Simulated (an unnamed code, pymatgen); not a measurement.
**What cell gives these lines?**

Radiation: neutrons of λ = 1.622 Å. One phase. It contains Zn, Ni and S.

Simulated with pymatgen: kinematic powder neutron diffraction, constant wavelength, bound coherent scattering lengths of natural elements, Lorentz factor 1/(sin² θ cos θ), nuclear scattering alone; no thermal factor. Listed are the 25 strongest lines between 5° and 85°.

| 2θ (°) | I |
| --- | --- |
| 16.192 | 38.6 |
| 21.558 | 6.0 |
| 28.367 | 66.5 |
| 31.711 | 28.4 |
| 40.549 | 80.0 |
| 43.842 | 3.2 |
| 43.931 | 23.4 |
| 46.208 | 82.4 |
| 46.378 | 2.9 |
| 49.985 | 4.3 |
| 52.370 | 23.3 |
| 53.046 | 3.8 |
| 58.688 | 43.1 |
| 61.313 | 13.6 |
| 63.135 | 100.0 |
| 66.244 | 11.2 |
| 66.446 | 30.8 |
| 68.259 | 7.8 |
| 68.573 | 6.0 |
| 75.804 | 3.6 |
| 76.058 | 2.7 |
| 77.776 | 38.1 |
| 80.637 | 8.8 |
| 82.516 | 12.5 |
| 82.810 | 19.1 |

Find the lattice, the cell and the symmetry.

The lines index on tetragonal axes, where 1/d² = (h² + k²)/a² + l²/c². Least squares over the listed lines gives 1/a² = 0.045641 and 1/c² = 0.007539 Å⁻².

```
2θ (°)  1/d² obs  hkl  1/d² calc
16.192   0.03016  002    0.03016
21.558   0.05318  101    0.05318
28.367   0.09128  110    0.09128
31.711   0.11349  103    0.11349
40.549   0.18256  200    0.18256
43.842   0.21190  114    0.21190
43.931   0.21272  202    0.21272
46.208   0.23411  105    0.23411
46.378   0.23574  211    0.23574
49.985   0.27140  006    0.27140
52.370   0.29605  213    0.29605
53.046   0.30319  204    0.30319
58.688   0.36513  220    0.36513
61.313   0.39529  222    0.39528
```

(The table shows the first 14 lines; the rest index alike.) Cell: a = 4.6808 Å, c = 11.5172 Å; volume 252.3 Å³.

All indices obey h+k+l=2n, so the lattice is body-centred (I). The space group sets no further condition on zones or rows. Absences alone leave I4, I-4, I4/m, I422, I4mm, I-4m2, I-42m and I4/mmm; intensities must choose among them.

The lines alone don't give the cell's content. In the model, 2 formula units of Zn2NiS4 fill the cell, 18.0 Å³ a site, density 4.18 g/cm³.

The structure behind the pattern is Zn2NiS4 in I4/mmm (no. 139):

```
site  atom    x  y       z
  4e    Zn    0  0  0.3888
  2a    Ni    0  0       0
  4c     S  1/2  0       0
  4e     S    0  0  0.1953
```

The structure is made up (other elements in a known structure type) and was relaxed with DFT (PBE) in that symmetry; it need not be stable.

What the underlying runs cost (Zn2NiS4), all on 4 threads of Intel Xeon Platinum 8488C (Sapphire Rapids), shared host:

| program | run | level | atoms | k-mesh | cutoff | wall time |
| --- | --- | --- | --- | --- | --- | --- |
| pymatgen | neutron powder pattern | – | – | – | – | 1.4 s |
| unnamed code | cell relaxation | PBE, spin-polarised | 7 | 9×9×9 | 420 eV | 3.1 min |

[Logs are printed without paths, hosts, clocks, repeated set-up lines and the standing remarks that a program may print on its own settings, such as how far it seeks lower states.]

[A formula made up here can match a known compound.]
